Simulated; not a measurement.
## AgCl(001) slab, 2 layers, mode at q = (0, -0.5, 0) of 73.4i cm⁻¹, pattern of space group no. 14: energy from the parent against largest atomic shift, fitted and tested on a withheld row

System: AgCl(001) slab, 2 layers, mode at q = (0, -0.5, 0) of 73.4i cm⁻¹, pattern of space group no. 14, 4 Ag and 4 Cl in the cell. Cell as run: a = 3.502, b = 7.005, c = 31.139 Å, angles 90.0, 90.0, 90.0°, 8 atoms. From the study “AgCl(001) slab, 2 layers: following an unstable mode”.

Method: DFT LDA, scalar-relativistic, plane waves, PAW; PAW set soft_1. Settings shared by all rows: cutoff 420 eV. Each path keeps the symmetry of its pattern, so a lower phase may lie along a pattern not tried. In a sheet or slab the interpolated bending branch near Γ is rough, since the rotational sum rule isn't imposed. The interpolation holds no dipole term, so the longitudinal optical branches lack the steep rise from Γ that a polar sheet shows. The starting cell was built on a prototype and not taken from a measurement.

Results; the value marked ? is withheld:

```tsv
largest atomic shift (Å)	energy from the parent (meV/atom)
0	0.00
0.04	-0.29
0.08	-1.11
0.14	-3.09
0.22	-6.05
0.32	-7.26
0.45	?
0.6	38.43
```

**Question.** Fit the rows given and predict the energy from the parent at largest atomic shift = 0.45 Å.

**Law.** Measured from the parent, where it is zero, the energy is expanded in even powers of the amplitude, as for a mode whose two signs are alike. In symbols, E = c2 u² + c4 u⁴ + c6 u⁶, with energy from the parent in meV/atom.

**Fit.** Least squares on 6 rows gives c2 = -179.17, c4 = 1162.35 and c6 = -1022.58.

```tsv
largest atomic shift (Å)	computed	fit	computed − fit
0.04	-0.29	-0.284	-0.006
0.08	-1.11	-1.099	-0.011
0.14	-3.09	-3.073	-0.017
0.22	-6.05	-6.065	0.015
0.32	-7.26	-7.257	-0.003
0.6	38.43	38.430	0.000
```

The quadratic term is negative, so the parent is unstable along this mode; the fit's minimum lies at u = 0.295 Å, 7.46 meV/atom down.

**Prediction.** At largest atomic shift = 0.45 Å the law predicts 2.890 meV/atom. The computed value is 2.14 meV/atom, 0.750 below the prediction. The row lies between fitted rows, so this is an interpolation. The miss is 71 times the rms residual of the fit, 0.011.

So the prediction fails: the law follows the fitted rows but not this one.

Measured cost of this study's runs, whether or not they are used above (LDA, AgCl, cutoff 420 eV), all on 8 threads of Arm Neoverse V1, shared host:

| run | atoms | k-mesh | q-mesh | runs | wall time |
| --- | --- | --- | --- | --- | --- |
| SCF | 4 | 6×6×1 | – | 1 | 3.1 s |
| cell relaxation | 4 | 6×6×1 | – | 1 | 25 s |
| cell relaxation | 4 | 8×8×1 | – | 1 | 11 s |
| DFPT phonons | 4 | 8×8×1 | – | 1 | 63 s |
| DFPT phonons | 4 | 8×8×1 | 4×4×1 | 1 | 6.1 min |
| SCF | 8 | 6×4×1 | – | 9 | 6.8 to 9.3 s each |

[Logs are printed without paths, hosts, clocks, repeated set-up lines and the standing remarks that a program may print on its own settings, such as how far it seeks lower states.]

[Hosts, paths, dates, database ids (printed as entryN), source tags and the programs' standing remarks are cut or masked in the printed files.]
